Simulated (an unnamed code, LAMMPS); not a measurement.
# Liquid K2Si2O5 at 1350 K (117 atoms): from LDA to hybrid functionals, part 2 of 4

Aim: see how levels and forces of liquid K2Si2O5 at 1350 K (117 atoms) change from semilocal to hybrid functionals, and at what cost.

unnamed code; Kohn-Sham DFT, PBE, PAW (set soft_2), plane waves.

The cell: 26 K, 65 O and 26 Si. The network of bonds at the start is that of the classical potential that made the cell. The Brillouin zone is sampled at Γ only, in a cell whose shortest periodic width is 13 Å.

So far. Step 3 (Plane-wave single point): The r.m.s. force component of 2.2 eV/Å and the pressure of 3.5 GPa set the scale for the differences below.

## (4) Functional HSE06

HSE06 mixes in a quarter of exact exchange at short range, which counters self-interaction, at a higher cost.

This step: Kohn-Sham DFT, HSE06, PAW (set soft_2), plane waves (unnamed code).

Input file input.yaml:

```yaml
crystal:
  lattice:
    - [13.09949, 0.0, 0.0]
    - [0.0, 13.09949, 0.0]
    - [0.0, 0.0, 13.09949]
  atoms:
    [... the 117 atom lines of step 3 ...]
kpoints:
  mp_grid: { grid: [1, 1, 1] }
hamiltonian:
  xc: hse06
scf:
  occupations: { method: fermi_dirac, width: 0.116 }
output:
  forces: true
  stress: true
  populations: true
  dos:
    method: { smearing: { sigma: 0.08 } }
    de: 0.1
    projected: { site_lists: { K: [K], O: [O], Si: [Si] } }
  eigenvalues: true
```

Command:

```bash
> dft run input.yaml --threads 6 --pin off --max-ram 102400MiB --backend cuda --events-out ev --progress --plain --runs-dir out
```

Output:

```text
Warning: output.stress: scf.convergence.dr2_threshold = 1e-7 eV (the SCF's general default) is looser than the 1.6e-9 eV advised for a printed stress (1e-10 eV for each atom of the cell: 117, of which 16 are counted). What an SCF threshold leaves in a stress goes as its square root, and in the free energy as the threshold itself, and one threshold admits the most on a small cell: [...]
Warning: output.stress: scf.exx.energy_threshold = 1e-6 eV is looser than the 1.6e-7 eV advised for a stress under a hybrid functional (1e-8 eV for each atom of the cell: 117, of which 16 are counted). Every SCF of the exchange loop can meet its threshold on dr2 while the loop round them stops early: [...]
[...]
GPU FFT provider: cuFFT
GPU libraries: cuBLAS 13.8.2, cuFFT 12.4.0, cuSOLVER 12.3.4
Crystal: 117 atoms, lattice volume = 2247.828 Å³
Basis set: ecut = 420 eV, 43819 PW (Γ), exchange–correlation on 180×180×180 points (8 copies of the dense FFT grid, shifted against one another)
Bands: 485, of which v1, the nominal top of the filled ones, is band 364 counted from 1 (363 counted from 0)
Symmetry: 1 space group operations
[...]
k-points: 1
[...]
GPU buffer pool allocated for 729000 grid points (all kernels)
[...]
SCF iter   1: F=—  HF=-93490.187176 eV  |F-HF|=—  |Δ(HF+E_count)|=         —  Δρ=4.89e-3  dr2=1.00e0  ethr=1.77e-3  ⟨swp⟩=15.0  Hψ=3433  notcnv=0  reapply=1
[...]
SCF iter  14: F=—  HF=-93490.012034 eV  |F-HF|=—  |Δ(HF+E_count)|=   8.12e-9  Δρ=4.63e-7  dr2=5.89e-9  ethr=3.12e-12 (applied; sched 1.30e-12)  ⟨swp⟩=6.0  Hψ=894  notcnv=0
SCF iter  15: F=-93490.012034 eV  HF=-93490.012034 eV  |F-HF|=5.82e-10  |Δ(HF+E_count)|=  8.73e-10  Δρ=1.71e-7  dr2=5.30e-10  ethr=3.09e-12 (applied; sched 1.00e-12)  ⟨swp⟩=4.0  Hψ=862  notcnv=0
SCF 1 converged in 15 iterations: F = -93490.012034 eV  dr2 = 5.30e-10
[...]
GPU FFT provider: cuFFT
GPU libraries: cuBLAS 13.8.2, cuFFT 12.4.0, cuSOLVER 12.3.4
[...]
GPU buffer pool allocated for 729000 grid points (all kernels)
[...]
Exchange kernel: α = 0.2500, screened, ω = 0.2079 Å⁻¹, Wigner–Seitz truncation, v(0) = 1003.3904 eV·Å³, q-mesh 1×1×1, nearest image of the exchange supercell L = 13.10 Å, pair-density grid 64×64×64, without the augmentation charges, whose exchange is taken in its separable form (sized by the pseudopotential files, 90×90×90 at the most)
Frozen-core exchange: fock
iter 1 solved again at ethr=1.08e-4 eV; its pass at ethr=1.00e-1 eV (dr2=7.86e-1 eV) is discarded
SCF iter   1: F=—  HF=-93517.164819 eV  |F-HF|=—  |Δ(HF+E_count)|=         —  Δρ=6.25e-3  dr2=1.20e0  ethr=1.08e-4  ⟨swp⟩=7.0  Hψ=2694  notcnv=0
[...]
SCF iter   7: F=—  HF=-93516.994851 eV  |F-HF|=—  |Δ(HF+E_count)|=   4.91e-3  Δρ=3.15e-4  dr2=2.36e-3  ethr=2.64e-8  ⟨swp⟩=7.0  Hψ=1757  notcnv=0
SCF iter   8: F=-93516.994299 eV  HF=-93516.994316 eV  |F-HF|=1.68e-5  |Δ(HF+E_count)|=   5.34e-4  Δρ=3.08e-5  dr2=4.46e-5  ethr=2.64e-8  ⟨swp⟩=6.0  Hψ=1134  notcnv=0
SCF 2 stopped early in 8 iterations: F = -93516.994299 eV  dr2 = 4.46e-5
  Residual-converged pass: ⟨swp⟩=5.0  Hψ=1391  notcnv=0  max |occ|·‖R‖ = 5.3e-6 eV (tolerance 6.7e-6 eV)  dr2=4.49e-5  dr2_onsite=1.17e-6  max |Δocc| = 1.2e-10
[...]
hybrid outer 1: dexx = +2.548e-1 eV, tail = 2.21e-4 eV
GPU FFT provider: cuFFT
GPU libraries: cuBLAS 13.8.2, cuFFT 12.4.0, cuSOLVER 12.3.4
GPU buffer pool allocated for 729000 grid points (all kernels)
[...]
Frozen-core exchange: fock
SCF iter   1: F=—  HF=-93516.992049 eV  |F-HF|=—  |Δ(HF+E_count)|=         —  Δρ=3.45e-5  dr2=2.59e-5  ethr=1.52e-7  ⟨swp⟩=16.0  Hψ=2174  notcnv=0  reapply=1
[...]
SCF iter   5: F=—  HF=-93516.992046 eV  |F-HF|=—  |Δ(HF+E_count)|=   9.52e-9  Δρ=8.59e-7  dr2=1.28e-8  ethr=7.91e-12  ⟨swp⟩=7.0  Hψ=1081  notcnv=0  defer=7
SCF iter   6: F=-93516.992046 eV  HF=-93516.992046 eV  |F-HF|=4.39e-9  |Δ(HF+E_count)|=   3.01e-8  Δρ=6.16e-7  dr2=5.51e-9  ethr=4.04e-12 (applied; sched 1.37e-12)  ⟨swp⟩=6.0  Hψ=1237  notcnv=0  defer=40
SCF 3 converged in 6 iterations: F = -93516.992046 eV  dr2 = 5.51e-9
[...]
hybrid outer 2: dexx = +2.973e-6 eV, tail = 3.32e-8 eV, Δε = 5.69e-3 eV (about 7.75e-5 eV left of the loop's levels), ΔF = 7.29e-3 eV/Å (tail 3.92e-4)
hybrid SCF converged: 2 outer / 14 inner (+15 warm-up), last move |dexx| = 2.97e-6 eV, tail = 3.32e-8 eV
Stability not checked: this state was not tested for a lower state beside it, because the functional holds exact exchange (a hybrid, or Hartree-Fock), whose exchange loop this test does not read (fock_operator; see scf.lower_state_search)
Free energy (F): -93516.992047 eV
Frozen-core exchange: fock
[...]
Internal energy: -93516.987125 eV  (E = F + TS)
E sigma→0 (E₀):  -93516.989586 eV
Entropy (-TS):   -0.004922 eV (-0.042 meV/atom)
Fermi energy:    4.615034 eV
[...]
Σ components = -93516.992047   (vs F -93516.992047, Δ=0.00e0)
--- Forces (eV/Å), atoms counted from 1 ---
  atom   1  K     -0.10674837     0.59598621    -0.15255119
  atom   2  K     -0.21905901    -0.55723964     0.12716138
  atom   3  K     -1.44903475     0.61493583     0.18197392
  atom   4  K     -0.06831214     0.56935505     0.25396933
[...]
atom 117  Si     4.77822854     5.85834973    -2.92925535
  max |Σ_I F_I| component: 1.79e-4 eV/Å
--- Stress (GPa, compression-positive) ---
        1.758303       0.517611       0.042659
        0.517611       1.537749      -1.440482
        0.042659      -1.440481      -0.784973
  P = ⅓ Tr σ = 0.8370 GPa (8.370 kbar)
--- Band table (eV) ---
[...]
--- Löwdin populations: 117 sites ---
  site symbol       q [e]
     0      K      8.1170
     1      K      8.1443
     2      K      8.1218
[...]
116     Si      2.2657
  spilling = 0.010949 (of n_electrons = 728.000000)
```

It took 77 s on 1 × NVIDIA H100 80GB HBM3 with 6 threads of AMD EPYC 7R13 (Zen 3), shared host; peak memory 6.3 GiB.

That memory is the host's; the program planned up to 6.9 GiB on the GPU.

The program notes that the exchange threshold is loose for the stress and the SCF threshold is loose for the stress.

Forces differ from the reference by 218 meV/Å r.m.s., 10.0 % of their size; the pressure by -2.7 GPa and the gap by +0.86 eV.

The run gave:

| Item | Value |
| --- | --- |
| free energy | -93516.9920 eV |
| free energy per atom | -799.2905 eV/atom |
| SCF cycles | 29 |
| pressure | 0.837 GPa |
| r.m.s. force component | 2.166 eV/Å |
| longest force | 9.475 eV/Å |
| Fermi energy | 4.615 eV |
| gap (highest filled to lowest empty level) | 1.529 eV |
| spilling of the projection | 0.01095 |

Length of the force by element:

| element | coordination | atoms | mean length of the force (eV/Å) | spread | least | most |
| --- | --- | --- | --- | --- | --- | --- |
| K | all | 26 | 0.749 | 0.317 | 0.188 | 1.58 |
| O | all | 65 | 3.13 | 1.60 | 0.176 | 7.82 |
| Si | all | 26 | 5.31 | 1.89 | 2.73 | 9.47 |

Löwdin charges by element (they lack the spilled electrons, 0.068 e an atom on average):

| element | coordination | atoms | mean charge (e) | spread | least | most |
| --- | --- | --- | --- | --- | --- | --- |
| K | all | 26 | 0.876 | 0.0122 | 0.843 | 0.894 |
| O | all | 65 | -0.923 | 0.099 | -1.08 | -0.799 |
| Si | all | 26 | 1.74 | 0.0709 | 1.60 | 1.85 |

States in the cell by windows of 1 eV, zero at the Fermi level; the larger projections on atomic orbitals stand beside the total:

| from (eV) | to (eV) | total | O p | Si p | K s |
| --- | --- | --- | --- | --- | --- |
| -14 | -13 | 6.3 | 4.4 | 0.4 | 0.0 |
| -13 | -12 | 11.5 | 8.0 | 1.0 | 0.0 |
| -12 | -11 | 13.9 | 10.1 | 1.8 | 0.0 |
| -11 | -10 | 21.5 | 16.2 | 3.7 | 0.0 |
| -10 | -9 | 18.6 | 14.3 | 3.2 | 0.0 |
| -9 | -8 | 24.7 | 20.6 | 2.3 | 0.1 |
| -8 | -7 | 42.2 | 36.5 | 2.7 | 0.2 |
| -7 | -6 | 55.2 | 48.6 | 2.6 | 0.4 |
| -6 | -5 | 58.9 | 53.8 | 2.0 | 0.5 |
| -5 | -4 | 56.0 | 51.3 | 2.0 | 0.5 |
| -4 | -3 | 45.6 | 42.7 | 1.0 | 0.5 |
| -3 | -2 | 25.1 | 23.6 | 0.4 | 0.3 |
| -2 | -1 | 4.7 | 4.5 | 0.0 | 0.0 |
| -1 | 0 | 2.0 | 1.9 | 0.0 | 0.0 |
| 0 | 1 | 2.0 | 0.1 | 0.0 | 1.5 |
| 1 | 2 | 6.7 | 0.5 | 0.2 | 4.8 |
| 2 | 3 | 15.7 | 0.9 | 0.8 | 9.4 |
| 3 | 4 | 25.9 | 1.2 | 2.4 | 8.9 |
| 4 | 5 | 50.1 | 1.9 | 6.0 | 6.3 |

The curve was stored every 0.100 eV, coarse against its broadening of 0.08 eV, so these counts are rough.

Between -26 and -14 eV lie 285 more states.

The stored curve holds about 671 of the 728 electrons; the rest, give or take the few that broadening carries across the Fermi level, lie in deeper levels below its range.

The levels nearest the highest filled one (over half full), pooled over k-points and spins:

| level less the highest filled one (eV) | occupation |
| --- | --- |
| -1.54 | 2 |
| -1.37 | 2 |
| -1.31 | 2 |
| -1.06 | 2 |
| -0.471 | 2 |
| 0 | 2.00 |
| 1.53 | 0.003 |
| 2.18 | 0 |
| 2.44 | 0 |
| 2.64 | 0 |
| 2.73 | 0 |
| 2.97 | 0 |

## (5) Functional r2SCAN (500 eV)

The meta-GGA r2SCAN uses the kinetic energy density as well as the density and its gradient. Besides, the cutoff goes from 420 to 500 eV.

This step: Kohn-Sham DFT, r2SCAN, PAW (set soft_2), plane waves (unnamed code).

Changes to input.yaml since step 4:

```diff
@@ -10,3 +10,3 @@
 hamiltonian:
-  xc: hse06
+  xc: r2scan
 scf:
```

Output:

```text
[...]
GPU FFT provider: cuFFT
GPU libraries: cuBLAS 13.8.2, cuFFT 12.4.0, cuSOLVER 12.3.4
Crystal: 117 atoms, lattice volume = 2247.828 Å³
Basis set: ecut = 500 eV, 57243 PW (Γ), exchange–correlation on 384×384×384 points (64 copies of the dense FFT grid, shifted against one another)
Bands: 485, of which v1, the nominal top of the filled ones, is band 364 counted from 1 (363 counted from 0)
Symmetry: 1 space group operations
[...]
k-points: 1
[...]
GPU buffer pool allocated for 884736 grid points (all kernels)
[...]
SCF iter   1: F=—  HF=-93784.060210 eV  |F-HF|=—  |Δ(HF+E_count)|=         —  Δρ=8.36e-3  dr2=2.33e0  dr2_τ=7.88e0  ethr=1.77e-3  ⟨swp⟩=7.0  Hψ=2299  notcnv=0  defer=76
[...]
SCF iter  11: F=—  HF=-93786.411435 eV  |F-HF|=—  |Δ(HF+E_count)|=   5.48e-7  Δρ=2.30e-6  dr2=1.46e-7  dr2_τ=1.40e-8  ethr=1.54e-10  ⟨swp⟩=2.0  Hψ=691  notcnv=0  defer=92
SCF iter  12: F=-93786.411436 eV  HF=-93786.411436 eV  |F-HF|=5.97e-10  |Δ(HF+E_count)|=   1.54e-7  Δρ=1.39e-6  dr2=4.19e-8  dr2_τ=4.88e-9  ethr=1.37e-11  ⟨swp⟩=17.0  Hψ=3346  notcnv=0
SCF 1 converged in 12 iterations: F = -93786.411436 eV  dr2 = 4.19e-8
[...]
SCF converged after 12 iterations
Free energy (F): -93786.411436 eV
[...]
Internal energy: -93786.365270 eV  (E = F + TS)
E sigma→0 (E₀):  -93786.388353 eV
Entropy (-TS):   -0.046166 eV (-0.395 meV/atom)
Fermi energy:    4.834696 eV
[...]
Σ components = -93786.411436   (vs F -93786.411436, Δ=0.00e0)
--- Forces (eV/Å), atoms counted from 1 ---
  atom   1  K     -0.09437424     0.55312149    -0.13553953
  atom   2  K     -0.24055614    -0.50152965     0.10383834
  atom   3  K     -1.45348321     0.62928476     0.19842369
  atom   4  K     -0.06613518     0.59193100     0.26389603
[...]
atom 117  Si     4.76554684     5.85764461    -2.97108699
  max |Σ_I F_I| component: 4.09e-4 eV/Å
--- Stress (GPa, compression-positive) ---
        1.625497       0.495237       0.057433
        0.495235       1.451303      -1.454693
        0.057433      -1.454695      -0.870743
  P = ⅓ Tr σ = 0.7354 GPa (7.354 kbar)
--- Band table (eV) ---
[...]
--- Löwdin populations: 117 sites ---
  site symbol       q [e]
     0      K      8.1233
     1      K      8.1589
     2      K      8.1273
[...]
116     Si      2.2645
  spilling = 0.010939 (of n_electrons = 728.000000)
```

The job ended after 5.5 s (1 × NVIDIA H100 80GB HBM3 with 6 threads; peak memory 1.6 GiB).

That memory is the host's; the program planned up to 6.7 GiB on the GPU.

Forces differ from the reference by 177 meV/Å r.m.s., 8.1 % of their size; the pressure by -2.8 GPa and the gap by +0.24 eV.

## (6) Functional LDA

LDA has no gradient correction and tends to overbind.

This step: Kohn-Sham DFT, LDA, PAW (set soft_2), plane waves (unnamed code).

Changes to input.yaml since step 5:

```diff
@@ -10,3 +10,3 @@
 hamiltonian:
-  xc: r2scan
+  xc: lda
 scf:
```

Output:

```text
[...]
GPU FFT provider: cuFFT
GPU libraries: cuBLAS 13.8.2, cuFFT 12.4.0, cuSOLVER 12.3.4
Crystal: 117 atoms, lattice volume = 2247.828 Å³
Basis set: ecut = 420 eV, 43819 PW (Γ)
Bands: 485, of which v1, the nominal top of the filled ones, is band 364 counted from 1 (363 counted from 0)
Symmetry: 1 space group operations
[...]
k-points: 1
[...]
GPU buffer pool allocated for 729000 grid points (all kernels)
[...]
SCF iter   1: F=—  HF=-90917.225756 eV  |F-HF|=—  |Δ(HF+E_count)|=         —  Δρ=1.17e-2  dr2=3.16e0  ethr=1.77e-3  ⟨swp⟩=7.0  Hψ=2302  notcnv=0  defer=73
[...]
SCF iter  13: F=—  HF=-90916.375933 eV  |F-HF|=—  |Δ(HF+E_count)|=   1.10e-7  Δρ=2.68e-6  dr2=1.56e-7  ethr=1.37e-11  ⟨swp⟩=18.0  Hψ=2874  notcnv=0
SCF iter  14: F=-90916.375933 eV  HF=-90916.375933 eV  |F-HF|=1.02e-8  |Δ(HF+E_count)|=   7.01e-9  Δρ=8.45e-7  dr2=2.08e-8  ethr=1.37e-11  ⟨swp⟩=4.0  Hψ=1355  notcnv=0
SCF 1 converged in 14 iterations: F = -90916.375933 eV  dr2 = 2.08e-8
[...]
SCF converged after 14 iterations
Free energy (F): -90916.375933 eV
[...]
Internal energy: -90916.258984 eV  (E = F + TS)
E sigma→0 (E₀):  -90916.317459 eV
Entropy (-TS):   -0.116949 eV (-1.000 meV/atom)
Fermi energy:    4.265461 eV
[...]
Σ components = -90916.375933   (vs F -90916.375933, Δ=0.00e0)
--- Forces (eV/Å), atoms counted from 1 ---
  atom   1  K     -0.05775959     0.62931344    -0.12660621
  atom   2  K     -0.28201215    -0.38076030     0.06966942
  atom   3  K     -1.32830180     0.58567761     0.19355182
  atom   4  K     -0.07906782     0.47267872     0.30353176
[...]
atom 117  Si     4.69740504     5.78127914    -2.95392298
  max |Σ_I F_I| component: 1.22e-4 eV/Å
--- Stress (GPa, compression-positive) ---
       -0.089594       0.581445       0.029598
        0.581445      -0.286944      -1.494150
        0.029598      -1.494150      -2.378984
  P = ⅓ Tr σ = -0.9185 GPa (-9.185 kbar)
--- Band table (eV) ---
[...]
--- Löwdin populations: 117 sites ---
  site symbol       q [e]
     0      K      8.1454
     1      K      8.1969
     2      K      8.1475
[...]
116     Si      2.3763
  spilling = 0.011415 (of n_electrons = 728.000000)
```

Run time: 4.2 s. Hardware: 1 × NVIDIA H100 80GB HBM3 with 6 threads; peak memory 1.3 GiB.

That memory is the host's; the program planned up to 5.7 GiB on the GPU.

Forces differ from the reference by 210 meV/Å r.m.s., 9.6 % of their size; the pressure by -4.4 GPa and the gap by -0.049 eV.

## (7) Functional PBE0

PBE0 mixes in a quarter of exact exchange at all ranges.

This step: Kohn-Sham DFT, PBE0, PAW (set soft_2), plane waves (unnamed code).

Changes to input.yaml since step 6:

```diff
@@ -10,3 +10,3 @@
 hamiltonian:
-  xc: lda
+  xc: pbe0
 scf:
```

Output:

```text
[...]
GPU FFT provider: cuFFT
GPU libraries: cuBLAS 13.8.2, cuFFT 12.4.0, cuSOLVER 12.3.4
Crystal: 117 atoms, lattice volume = 2247.828 Å³
Basis set: ecut = 420 eV, 43819 PW (Γ), exchange–correlation on 180×180×180 points (8 copies of the dense FFT grid, shifted against one another)
Bands: 485, of which v1, the nominal top of the filled ones, is band 364 counted from 1 (363 counted from 0)
Symmetry: 1 space group operations
[...]
k-points: 1
[...]
GPU buffer pool allocated for 729000 grid points (all kernels)
[...]
SCF iter   1: F=—  HF=-93490.214819 eV  |F-HF|=—  |Δ(HF+E_count)|=         —  Δρ=4.89e-3  dr2=1.01e0  ethr=1.77e-3  ⟨swp⟩=15.0  Hψ=3433  notcnv=0  reapply=1
[...]
SCF iter  14: F=—  HF=-93490.039685 eV  |F-HF|=—  |Δ(HF+E_count)|=   8.03e-9  Δρ=4.63e-7  dr2=5.84e-9  ethr=3.12e-12 (applied; sched 1.32e-12)  ⟨swp⟩=6.0  Hψ=893  notcnv=0
SCF iter  15: F=-93490.039685 eV  HF=-93490.039685 eV  |F-HF|=5.82e-10  |Δ(HF+E_count)|=  9.90e-10  Δρ=1.70e-7  dr2=5.20e-10  ethr=3.09e-12 (applied; sched 1.00e-12)  ⟨swp⟩=4.0  Hψ=862  notcnv=0
SCF 1 converged in 15 iterations: F = -93490.039685 eV  dr2 = 5.20e-10
[...]
GPU FFT provider: cuFFT
GPU libraries: cuBLAS 13.8.2, cuFFT 12.4.0, cuSOLVER 12.3.4
[...]
GPU buffer pool allocated for 729000 grid points (all kernels)
[...]
Exchange kernel: α = 0.2500, full range, Wigner–Seitz truncation, v(0) = 5881.0064 eV·Å³, q-mesh 1×1×1, nearest image of the exchange supercell L = 13.10 Å, pair-density grid 64×64×64, without the augmentation charges, whose exchange is taken in its separable form (sized by the pseudopotential files, 90×90×90 at the most)
Frozen-core exchange: fock
[...]
SCF iter   1: F=—  HF=-93533.391411 eV  |F-HF|=—  |Δ(HF+E_count)|=         —  Δρ=5.94e-3  dr2=1.08e0  ethr=9.75e-5  ⟨swp⟩=7.0  Hψ=2711  notcnv=0
[...]
SCF iter   7: F=—  HF=-93533.339913 eV  |F-HF|=—  |Δ(HF+E_count)|=   6.49e-3  Δρ=2.50e-4  dr2=1.42e-3  ethr=3.55e-8  ⟨swp⟩=6.0  Hψ=1742  notcnv=0
SCF iter   8: F=-93533.339550 eV  HF=-93533.339558 eV  |F-HF|=8.12e-6  |Δ(HF+E_count)|=   3.55e-4  Δρ=2.58e-5  dr2=4.10e-5  ethr=3.55e-8  ⟨swp⟩=5.0  Hψ=1117  notcnv=0
SCF 2 stopped early in 8 iterations: F = -93533.339550 eV  dr2 = 4.10e-5
[...]
hybrid outer 1: dexx = +3.475e-1 eV, tail = 2.56e-4 eV
GPU FFT provider: cuFFT
GPU libraries: cuBLAS 13.8.2, cuFFT 12.4.0, cuSOLVER 12.3.4
GPU buffer pool allocated for 729000 grid points (all kernels)
[...]
Frozen-core exchange: fock
SCF iter   1: F=—  HF=-93533.337780 eV  |F-HF|=—  |Δ(HF+E_count)|=         —  Δρ=4.39e-5  dr2=3.84e-5  ethr=1.76e-7  ⟨swp⟩=17.0  Hψ=2166  notcnv=0  reapply=1
[...]
SCF iter   7: F=—  HF=-93533.337777 eV  |F-HF|=—  |Δ(HF+E_count)|=   2.38e-8  Δρ=4.97e-7  dr2=4.08e-9  ethr=3.46e-12 (applied; sched 1.00e-12)  ⟨swp⟩=4.0  Hψ=879  notcnv=0
SCF iter   8: F=-93533.337777 eV  HF=-93533.337777 eV  |F-HF|=5.68e-10  |Δ(HF+E_count)|=   2.91e-9  Δρ=2.64e-7  dr2=1.07e-9  ethr=3.46e-12 (applied; sched 1.00e-12)  ⟨swp⟩=3.0  Hψ=857  notcnv=0
SCF 3 converged in 8 iterations: F = -93533.337777 eV  dr2 = 1.07e-9
[...]
Free energy (F): -93533.337778 eV
Frozen-core exchange: fock
[...]
Internal energy: -93533.337496 eV  (E = F + TS)
E sigma→0 (E₀):  -93533.337637 eV
Entropy (-TS):   -0.000282 eV (-0.002 meV/atom)
Fermi energy:    4.594704 eV
[...]
Σ components = -93533.337778   (vs F -93533.337778, Δ=0.00e0)
--- Forces (eV/Å), atoms counted from 1 ---
  atom   1  K     -0.10591702     0.59778363    -0.15350086
  atom   2  K     -0.21854832    -0.55764993     0.12762856
  atom   3  K     -1.44705555     0.61544846     0.18041463
  atom   4  K     -0.06982664     0.56754931     0.25455462
[...]
atom 117  Si     4.76694538     5.84903943    -2.91658698
  max |Σ_I F_I| component: 1.82e-4 eV/Å
--- Stress (GPa, compression-positive) ---
        1.696024       0.517110       0.044411
        0.517110       1.470316      -1.437868
        0.044411      -1.437866      -0.845048
  P = ⅓ Tr σ = 0.7738 GPa (7.738 kbar)
--- Band table (eV) ---
[...]
--- Löwdin populations: 117 sites ---
  site symbol       q [e]
     0      K      8.1167
     1      K      8.1429
     2      K      8.1216
[...]
116     Si      2.2655
  spilling = 0.010945 (of n_electrons = 728.000000)
```

The job ended after 70 s (1 × NVIDIA H100 80GB HBM3 with 6 threads; peak memory 6.2 GiB).

That memory is the host's; the program planned up to 6.9 GiB on the GPU.

Forces differ from the reference by 223 meV/Å r.m.s., 10 % of their size; the pressure by -2.8 GPa and the gap by +1.6 eV.

[end of part 2 of 4]

[Logs are printed without paths, hosts, clocks, repeated set-up lines and the standing remarks that a program may print on its own settings, such as how far it seeks lower states.]

[Hosts, paths, dates, database ids (printed as entryN), source tags and the programs' standing remarks are cut or masked in the printed files.]
